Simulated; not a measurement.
# The Hf2COF MXene monolayer between two gates, part 2 of 4

Wanted: Fermi level and gate voltage of the Hf2COF MXene monolayer as it is charged.

Plane-wave DFT, PBEsol-D3(BJ), built-in PAW (the session's first sound run).

So far. Step 2 (Relaxation): The lattice constant a goes from 3.289 to 3.210 Å.

### Step 3. Gated layer, added electrons 0, start network

The slab is cut off from its images along the normal. A charged sheet stands for each gate, the layer takes the opposite charge, and a barrier ahead of the sheet keeps electrons from leaking to it. The uncharged case sets the zero; a dense mesh is needed because few carriers fill a small part of the zone.

The cell differs from the one that the last finished run ended in (c 40.572 → 39.692 Å).

Input file input.yaml:

```yaml
crystal:
  lattice:
    - [3.2103176498, 0.0, 0.0]
    - [-1.6051588249, 2.780216639, 0.0]
    - [0.0, 0.0, 39.692385805]
  atoms:
    - { symbol: F, position: [0.3333333333, 0.6666666667, 0.4383712303] }
    - { symbol: Hf, position: [0.6666666667, 0.3333333333, 0.4716199253] }
    - { symbol: C, position: [0.0, 0.0, 0.501903317] }
    - { symbol: Hf, position: [0.3333333333, 0.6666666667, 0.5370736329] }
    - { symbol: O, position: [0.6666666667, 0.3333333333, 0.5616287697] }
  periodic: [true, true, false]
  symmetry: { detect: true }
kpoints:
  mp_grid: { grid: [54, 54, 1] }
  band_path:
    path: [[0, 0, 0], [0.5, 0, 0], [0.33333333, 0.33333333, 0], [0, 0, 0]]
    npoints: 16
hamiltonian:
  xc: pbesol
  dispersion: d3bj
scf:
  occupations: { method: fermi_dirac, width: 0.02585 }
  convergence: { dr2_threshold: 1.0e-10 }
output:
  forces: true
  eigenvalues: true
  dos: { projected: true, e_range: [-3, 3], de: 0.01 }
  write_potential: true
  write_density: true
  volumetric_format: npy
  elf: true
external_charges:
  - { charge: 0, barrier: 10, axis: 3, height: 25.792, sigma: 0.25 }
  - { charge: 0, barrier: 10, axis: 3, height: 13.9, sigma: 0.25 }
```

On the command line:

```console
$ dft run input.yaml --threads 8 --pin off --max-ram 12288MiB --backend cpu --events-out ev --progress --plain --runs-dir out
```

Numbers of over 12 decimals in the logs are rounded to 6 here.

What it wrote:

```text
[...]
Crystal: 5 atoms, lattice volume = 354.270 Å³
Basis set: ecut = 420 eV, 6997 PW (Γ), exchange–correlation on 48×48×540 points (8 copies of the dense FFT grid, shifted against one another)
Bands: 42, of which v1, the nominal top of the filled ones, is band 35 counted from 1 (34 counted from 0)
Symmetry: 6 space group operations
[...]
k-points: 271 of 2916 (time reversal used)
[...]
SCF iter   1: F=—  HF=-32810.652855 eV  |F-HF|=—  |Δ(HF+E_count)|=         —  Δρ=5.85e-3  dr2=4.37e-1  ethr=1.77e-3  ⟨swp⟩=14.2  Hψ=83451  notcnv=0  defer=69
[...]
SCF iter  11: F=-32810.600917 eV  HF=-32810.600917 eV  |F-HF|=5.09e-10  |Δ(HF+E_count)|=   3.62e-9  Δρ=6.34e-8  dr2=8.48e-12  ethr=1.00e-12  ⟨swp⟩=11.9  Hψ=99852  notcnv=0
SCF 1 converged in 11 iterations: F = -32810.600917 eV  dr2 = 8.48e-12
[...]
NSCF: frozen V_eff on 49 k-points
[...]
SCF converged after 11 iterations
Free energy (F): -32810.600917 eV
[...]
Internal energy: -32810.597969 eV  (E = F + TS)
E sigma→0 (E₀):  -32810.599443 eV
Entropy (-TS):   -0.002948 eV (-0.590 meV/atom)
Fermi energy:    -4.260650 eV
[...]
--- Forces (eV/Å), atoms and charges each counted from 1 ---
  atom   1  F      0.00000000    -0.00000000     0.00925999
  atom   2  Hf    -0.00000000     0.00000000    -0.01000958
  atom   3  C      0.00000000    -0.00000000     0.00690584
  atom   4  Hf     0.00000000     0.00000000    -0.00909467
  atom   5  O      0.00000000     0.00000000     0.00246030
  external charge   1     0.00000000     0.00000000     0.00083841
  external charge   2     0.00000000     0.00000000    -0.00036000
  max |Σ_I F_I| component, the external charges' with the atoms': 2.83e-7 eV/Å
--- Band table (eV; the first three rows and the last of 271) ---
  k-point 0: bands = [... 31 lower, -7.7374, -6.5520, -6.5520, -3.2815, -3.2815, -3.2378, -2.4930, -1.0710, ... 3 higher]
  k-point 1: bands = [... 31 lower, -7.7309, -6.5701, -6.5559, -3.3477, -3.2757, -3.1742, -2.4961, -1.0669, ... 3 higher]
  k-point 2: bands = [... 31 lower, -7.7125, -6.6225, -6.5671, -3.4341, -3.2583, -3.0973, -2.5032, -1.0557, ... 3 higher]
  k-point 270: bands = [... 31 lower, -8.2288, -7.9594, -7.7471, -3.2793, -2.3923, -2.0105, -0.7380, -0.6467, ... 3 higher]
```

The job ended after 2.1 min (8 threads of Intel Xeon Platinum 8259CL at 2.50GHz (Skylake/Cascade Lake), shared host; peak memory 2.9 GiB).

Reading the cycles: dr2 is the Hartree energy of the density residual (eV), the measure of convergence; HF is the Harris–Foulkes estimate of the energy, which meets the free energy F at convergence.

Numbers from this step:

* energy at zero smearing: -32810.5994 eV
* potential beyond the upper barrier and gate, less the barrier, from the Fermi level: 5.249 eV

Running mean over a fixed 2.8 Å (it still follows the layers) of the planar mean; beyond a gate it holds the 10 eV model barrier. The electron's electrostatic potential energy less the Fermi level by z:

```
z (Å)  electron's electrostatic potential energy less the Fermi level (eV)
    4                                                                 13.3
    5                                                                 13.3
    6                                                                 13.3
    7                                                                 13.3
    8                                                                 13.3
    9                                                                 13.3
   10                                                                 13.3
   11                                                                 13.3
   12                                                                 13.3
   13                                                                 11.5
   14                                                                 7.91
   15                                                                 4.35
   16                                                                 1.63
   17                                                                -2.92
   18                                                                -8.76
   19                                                                -10.7
   20                                                                -10.7
   21                                                                -10.6
   22                                                                -7.44
   23                                                                -1.20
   24                                                                 4.33
   25                                                                 7.39
   26                                                                 11.0
   27                                                                 14.5
   28                                                                 15.2
   29                                                                 15.2
   30                                                                 15.2
   31                                                                 15.2
   32                                                                 15.2
   33                                                                 15.2
   34                                                                 15.2
   35                                                                 15.2
   36                                                                 15.2
```

The density of states has structure finer than the step of the table below, so its rows give means over 0.2 eV, whole bins alone (the curve runs from -3 to 1.99 eV). Peaks (eV: height): -2.70: 5.99, 0.32: 2.31, 1.02: 2.44, 1.75: 3.08.

Density of states against energy, zero at the Fermi level; means over each step:

```
energy (eV)  density of states (states/eV a cell)
       -2.8                                  3.14
       -2.6                                  2.12
       -2.4                                 0.836
       -2.2                                0.0293
       -2.0                                     0
       -1.8                                     0
       -1.6                                     0
       -1.4                                     0
       -1.2                                     0
       -1.0                                     0
       -0.8                                 0.379
       -0.6                                  1.38
       -0.4                                  1.29
       -0.2                                  1.30
        0.0                                  1.35
        0.2                                  1.51
        0.4                                  1.41
        0.6                                  1.19
        0.8                                  1.30
        1.0                                  1.67
        1.2                                  1.58
        1.4                                  1.62
        1.6                                  1.34
        1.8                                  1.81
```

Projected DOS per atom over height of the atomic layer and energy from the Fermi level. Layers: F Hf C Hf O from below.

Values in states/eV, 22 rows by 5 columns, each cell a mean:
```
0.10 1.10 0.09 0.29 0.03
0.09 0.94 0.08 0.26 0.03
0.09 0.96 0.08 0.31 0.06
0.08 0.96 0.09 0.35 0.07
0.07 0.94 0.08 0.41 0.08
0.07 0.74 0.08 0.32 0.07
0.06 0.65 0.07 0.27 0.06
0.08 0.92 0.12 0.35 0.11
0.06 0.73 0.12 0.31 0.13
0.05 0.65 0.12 0.30 0.16
0.04 0.60 0.13 0.29 0.21
0.02 0.57 0.16 0.30 0.30
0.00 0.05 0.01 0.03 0.03
0.00 0.00 0.00 0.00 0.00
0.00 0.00 0.00 0.00 0.00
0.00 0.00 0.00 0.00 0.00
0.00 0.00 0.00 0.00 0.00
0.00 0.00 0.00 0.00 0.00
0.01 0.03 0.05 0.00 0.01
0.04 0.26 0.44 0.05 0.11
0.07 0.64 1.48 0.25 0.39
0.10 0.55 1.36 0.25 0.78
```
Columns: height of the atomic layer (Å) from 17.4 to 22.3 (not evenly spaced); rows upwards: energy from the Fermi level (eV) from -2.98 to 1.97.

The electronic bands at the labelled points (eV, zero at the Fermi level):

```
  point  band 31  band 32  band 33  band 34  band 35  band 36  band 37  band 38
      Γ    -5.33    -3.48    -2.29    -2.29     0.98     0.98     1.02     1.77
halfway    -4.93    -4.10    -3.09    -2.66    -0.31     1.44     2.15     2.57
      M    -4.53    -4.21    -3.70    -2.63    -0.74     2.46     3.55     4.27
halfway    -4.44    -4.27    -3.72    -3.09    -0.05     2.39     2.88     3.48
      K    -4.96    -3.97    -3.70    -3.49     0.98     1.87     2.25     3.52
halfway    -4.88    -4.08    -3.24    -2.97     0.37     0.57     2.61     3.10
      Γ    -5.33    -3.48    -2.29    -2.29     0.98     0.98     1.02     1.77
```

Electrostatic potential energy in the ca plane at fractional y = 0.333, with atoms of Hf and O within 0.2 Å of it. With pseudopotentials it is smooth inside the atoms' cores, unlike the true potential.

Values in eV, 5 rows by 16 columns, each cell a mean:
```
  9   9   7  -1  -1  -2 -11 -35 -19  -5 -11 -15   1   1   4  11
  9   9   7  -1  -1  -2 -17 -42 -28  -4 -18 -37   1   1   4  11
  9   9   7  -1  -1  -2 -11 -36 -19  -5 -11 -16   1   1   4  11
  9   9   7  -1  -1  -2  -5 -11  -7 -10 -17  -4   0   1   4  11
  9   9   7  -1  -1  -2  -5 -10  -7 -10 -17  -4   0   1   4  11
```
Columns run along c (16.0 Å, from fractional 0.29 to 0.69 of the cell; values clipped at the 3rd and 97th percentile), rows up along a (3.2 Å). Atoms in or near the plane, at fractional coordinates: Hf at (0.47, 0.67), O at (0.56, 0.67).

Valence density in the ca plane at fractional y = 0.333, with atoms of Hf and O within 0.2 Å of it. It is the smooth field of the valence electrons, not physical close to the nuclei.

Ten steps, logarithmic in the rise over the least value, from '0' (0 e/Å³) to '9' (27 e/Å³), each cell a mean:
```
00000000000135532111112321000000000000000000
00000000000378863111124653100000000000000000
00000000001489973110125664100000000000000000
00000000000368862111124553100000000000000000
00000000000134431111112321000000000000000000
00000000011111112212222100000000000000000000
00000000011111112222332100000000000000000000
00000000011111112211221110000000000000000000
```
Columns run along c (16.0 Å, from fractional 0.35 to 0.75 of the cell), rows up along a (3.2 Å). Atoms in or near the plane, at fractional coordinates: Hf at (0.47, 0.67), O at (0.56, 0.67).

ELF in the ca plane at fractional y = 0.333, with atoms of Hf and O within 0.2 Å of it. It is the smooth field of the valence electrons, not physical close to the nuclei.

Values, 5 rows by 16 columns, each cell a mean:
```
0.00 0.00 0.02 0.08 0.43 0.48 0.31 0.20 0.69 0.58 0.08 0.00 0.00 0.00 0.00 0.00
0.00 0.00 0.00 0.05 0.68 0.74 0.19 0.36 0.62 0.73 0.14 0.00 0.00 0.00 0.00 0.00
0.00 0.00 0.02 0.09 0.45 0.50 0.29 0.21 0.70 0.59 0.08 0.00 0.00 0.00 0.00 0.00
0.00 0.00 0.09 0.40 0.16 0.36 0.53 0.22 0.19 0.14 0.01 0.00 0.00 0.00 0.00 0.00
0.00 0.00 0.09 0.41 0.15 0.37 0.53 0.21 0.16 0.12 0.01 0.00 0.00 0.00 0.00 0.00
```
Columns run along c (16.0 Å, from fractional 0.35 to 0.75 of the cell), rows up along a (3.2 Å). Atoms in or near the plane, at fractional coordinates: Hf at (0.47, 0.67), O at (0.56, 0.67).

There is no gap.

### Step 4. Gated layer, added electrons 0.5×10¹³ per cm², start atoms

input.yaml, the sections that differ from step 3:

```yaml
total_charge: -0.004462
kpoints:
  mp_grid: { grid: [54, 54, 1] }
output:
  forces: true
  eigenvalues: true
  write_potential: true
  write_density: true
  volumetric_format: npy
external_charges:
  - { charge: 0, barrier: 10, axis: 3, height: 25.792, sigma: 0.25 }
  - { charge: 0.002231, axis: 3, height: 27.292, sigma: 0.5 }
  - { charge: 0, barrier: 10, axis: 3, height: 13.9, sigma: 0.25 }
  - { charge: 0.002231, axis: 3, height: 12.4, sigma: 0.5 }
# crystal, hamiltonian, scf: as in step 3
```

What it wrote:

```text
[...]
Crystal: 5 atoms, lattice volume = 354.270 Å³
Basis set: ecut = 420 eV, 6997 PW (Γ), exchange–correlation on 48×48×540 points (8 copies of the dense FFT grid, shifted against one another)
Bands: 42, of which v1, the nominal top of the filled ones, is band 35 counted from 1 (34 counted from 0)
Symmetry: 6 space group operations
[...]
k-points: 271 of 2916 (time reversal used)
[...]
SCF iter   1: F=—  HF=-32815.961121 eV  |F-HF|=—  |Δ(HF+E_count)|=         —  Δρ=6.03e-2  dr2=2.18e1  ethr=3.10e-3  ⟨swp⟩=14.5  Hψ=86931  notcnv=0
[...]
SCF iter  13: F=-32810.619484 eV  HF=-32810.619484 eV  |F-HF|=1.09e-9  |Δ(HF+E_count)|=   2.64e-8  Δρ=1.30e-7  dr2=5.16e-11  ethr=1.00e-12  ⟨swp⟩=28.7  Hψ=139856  notcnv=0
SCF 1 converged in 13 iterations: F = -32810.619484 eV  dr2 = 5.16e-11
[...]
SCF converged after 13 iterations
Free energy (F): -32810.619484 eV
[...]
Internal energy: -32810.616552 eV  (E = F + TS)
E sigma→0 (E₀):  -32810.618018 eV
Entropy (-TS):   -0.002933 eV (-0.587 meV/atom)
Fermi energy:    -4.049484 eV
[...]
--- Forces (eV/Å), atoms and charges each counted from 1 ---
  atom   1  F      0.00000000    -0.00000000    -0.00763711
  atom   2  Hf     0.00000000     0.00000000     0.01146413
  atom   3  C     -0.00000000    -0.00000000     0.01143853
  atom   4  Hf     0.00000000     0.00000000    -0.03727746
  atom   5  O     -0.00000000     0.00000000     0.02152080
  external charge   1     0.00000000     0.00000000     0.00086568
  external charge   2     0.00000000     0.00000000    -0.00005035
  external charge   3     0.00000000     0.00000000    -0.00037365
  external charge   4     0.00000000     0.00000000     0.00005036
  max |Σ_I F_I| component, the external charges' with the atoms': 9.30e-7 eV/Å
--- Band table (eV; the first three rows and the last of 271) ---
  k-point 0: bands = [... 31 lower, -7.5336, -6.3429, -6.3429, -3.0722, -3.0722, -3.0369, -2.3037, -0.8630, ... 3 higher]
  k-point 1: bands = [... 31 lower, -7.5271, -6.3609, -6.3467, -3.1415, -3.0664, -2.9700, -2.3069, -0.8592, ... 3 higher]
  k-point 2: bands = [... 31 lower, -7.5086, -6.4135, -6.3579, -3.2280, -3.0490, -2.8921, -2.3145, -0.8487, ... 3 higher]
  k-point 270: bands = [... 31 lower, -8.0230, -7.7495, -7.5431, -3.0720, -2.1835, -1.8025, -0.5313, -0.4418, ... 3 higher]
```

Wall time 2.1 min (8 threads); peak memory 2.9 GiB; 16 min of CPU time.

Numbers from this step:

| Property | Result |
| --- | --- |
| energy at zero smearing | -32810.6180 eV |
| potential beyond the upper barrier and gate, less the barrier, from the Fermi level | 5.045 eV |

Against the uncharged case this takes +0.21 V.

### Step 5. Gated layer, added electrons -0.5×10¹³ per cm², start atoms

input.yaml: that of step 4 with these lines changed.

```diff
@@ -13,3 +13,3 @@
   symmetry: { detect: true }
-total_charge: -0.004462
+total_charge: 0.004462
 kpoints:
@@ -30,4 +30,4 @@
   - { charge: 0, barrier: 10, axis: 3, height: 25.792, sigma: 0.25 }
-  - { charge: 0.002231, axis: 3, height: 27.292, sigma: 0.5 }
+  - { charge: -0.002231, axis: 3, height: 27.292, sigma: 0.5 }
   - { charge: 0, barrier: 10, axis: 3, height: 13.9, sigma: 0.25 }
-  - { charge: 0.002231, axis: 3, height: 12.4, sigma: 0.5 }
+  - { charge: -0.002231, axis: 3, height: 12.4, sigma: 0.5 }
```

What it wrote:

```text
[...]
Crystal: 5 atoms, lattice volume = 354.270 Å³
Basis set: ecut = 420 eV, 6997 PW (Γ), exchange–correlation on 48×48×540 points (8 copies of the dense FFT grid, shifted against one another)
Bands: 42, of which v1, the nominal top of the filled ones, is band 34 counted from 1 (33 counted from 0)
Symmetry: 6 space group operations
[...]
k-points: 271 of 2916 (time reversal used)
[...]
--- Band table (eV; the first three rows and the last of 271) ---
  k-point 0: bands = [... 30 lower, -9.7916, -7.9413, -6.7614, -6.7614, -3.4909, -3.4909, -3.4391, -2.6826, ... 4 higher]
  k-point 1: bands = [... 30 lower, -9.7885, -7.9349, -6.7794, -6.7652, -3.5543, -3.4852, -3.3786, -2.6855, ... 4 higher]
  k-point 2: bands = [... 30 lower, -9.7791, -7.9166, -6.8317, -6.7765, -3.6405, -3.4678, -3.3027, -2.6922, ... 4 higher]
  k-point 270: bands = [... 30 lower, -9.4280, -8.4349, -8.1695, -7.9512, -3.4868, -2.6012, -2.2186, -0.9448, ... 4 higher]
[key lines of the parts left out:]
SCF converged after 13 iterations
Free energy (F): -32810.581463 eV
Fermi energy:    -4.471928 eV
```

Wall time 1.9 min (8 threads); peak memory 2.9 GiB; 15 min of CPU time.

Against the uncharged case this takes -0.21 V.

### Step 6. Gated layer, added electrons 2×10¹³ per cm², start atoms

input.yaml: that of step 5 with these lines changed.

```diff
@@ -13,3 +13,3 @@
   symmetry: { detect: true }
-total_charge: 0.004462
+total_charge: -0.01785
 kpoints:
@@ -30,4 +30,4 @@
   - { charge: 0, barrier: 10, axis: 3, height: 25.792, sigma: 0.25 }
-  - { charge: -0.002231, axis: 3, height: 27.292, sigma: 0.5 }
+  - { charge: 0.008925, axis: 3, height: 27.292, sigma: 0.5 }
   - { charge: 0, barrier: 10, axis: 3, height: 13.9, sigma: 0.25 }
-  - { charge: -0.002231, axis: 3, height: 12.4, sigma: 0.5 }
+  - { charge: 0.008925, axis: 3, height: 12.4, sigma: 0.5 }
```

What it wrote:

```text
[...]
Crystal: 5 atoms, lattice volume = 354.270 Å³
Basis set: ecut = 420 eV, 6997 PW (Γ), exchange–correlation on 48×48×540 points (8 copies of the dense FFT grid, shifted against one another)
Bands: 42, of which v1, the nominal top of the filled ones, is band 35 counted from 1 (34 counted from 0)
Symmetry: 6 space group operations
[...]
k-points: 271 of 2916 (time reversal used)
[...]
--- Band table (eV; the first three rows and the last of 271) ---
  k-point 0: bands = [... 31 lower, -6.9231, -5.7160, -5.7160, -2.4450, -2.4450, -2.4376, -1.7371, -0.2396, ... 3 higher]
  k-point 1: bands = [... 31 lower, -6.9165, -5.7341, -5.7198, -2.5257, -2.4392, -2.3584, -1.7407, -0.2368, ... 3 higher]
  k-point 2: bands = [... 31 lower, -6.8975, -5.7869, -5.7310, -2.6119, -2.4218, -2.2783, -1.7499, -0.2290, ... 3 higher]
  k-point 270: bands = [... 31 lower, -7.4059, -7.1204, -6.9319, -2.4506, -1.5579, -1.1794, 0.0880, 0.1720, ... 3 higher]
[key lines of the parts left out:]
SCF converged after 14 iterations
Free energy (F): -32810.669886 eV
Fermi energy:    -3.416502 eV
```

Run time: 2.1 min. Hardware: 8 threads; peak memory 2.9 GiB; 16 min of CPU time.

Against the uncharged case this takes +0.84 V.

(Part 2 of 4 ends here.)

[Logs are printed without paths, hosts, clocks, repeated set-up lines and the standing remarks that a program may print on its own settings, such as how far it seeks lower states.]

[Hosts, paths, dates, database ids (printed as entryN), source tags and the programs' standing remarks are cut or masked in the printed files.]

[Maps of the electrostatic potential energy from the program leave out the sawtooth potential of an applied field or a dipole correction, so their vacuum need not be flat; planar profiles and work functions include it.]

[The density of states shown here was stored with 400 of the rows of the run's finer table, so its peaks can read low, often by over a quarter, or be missed, and its means over a window can be off by a tenth or more.]
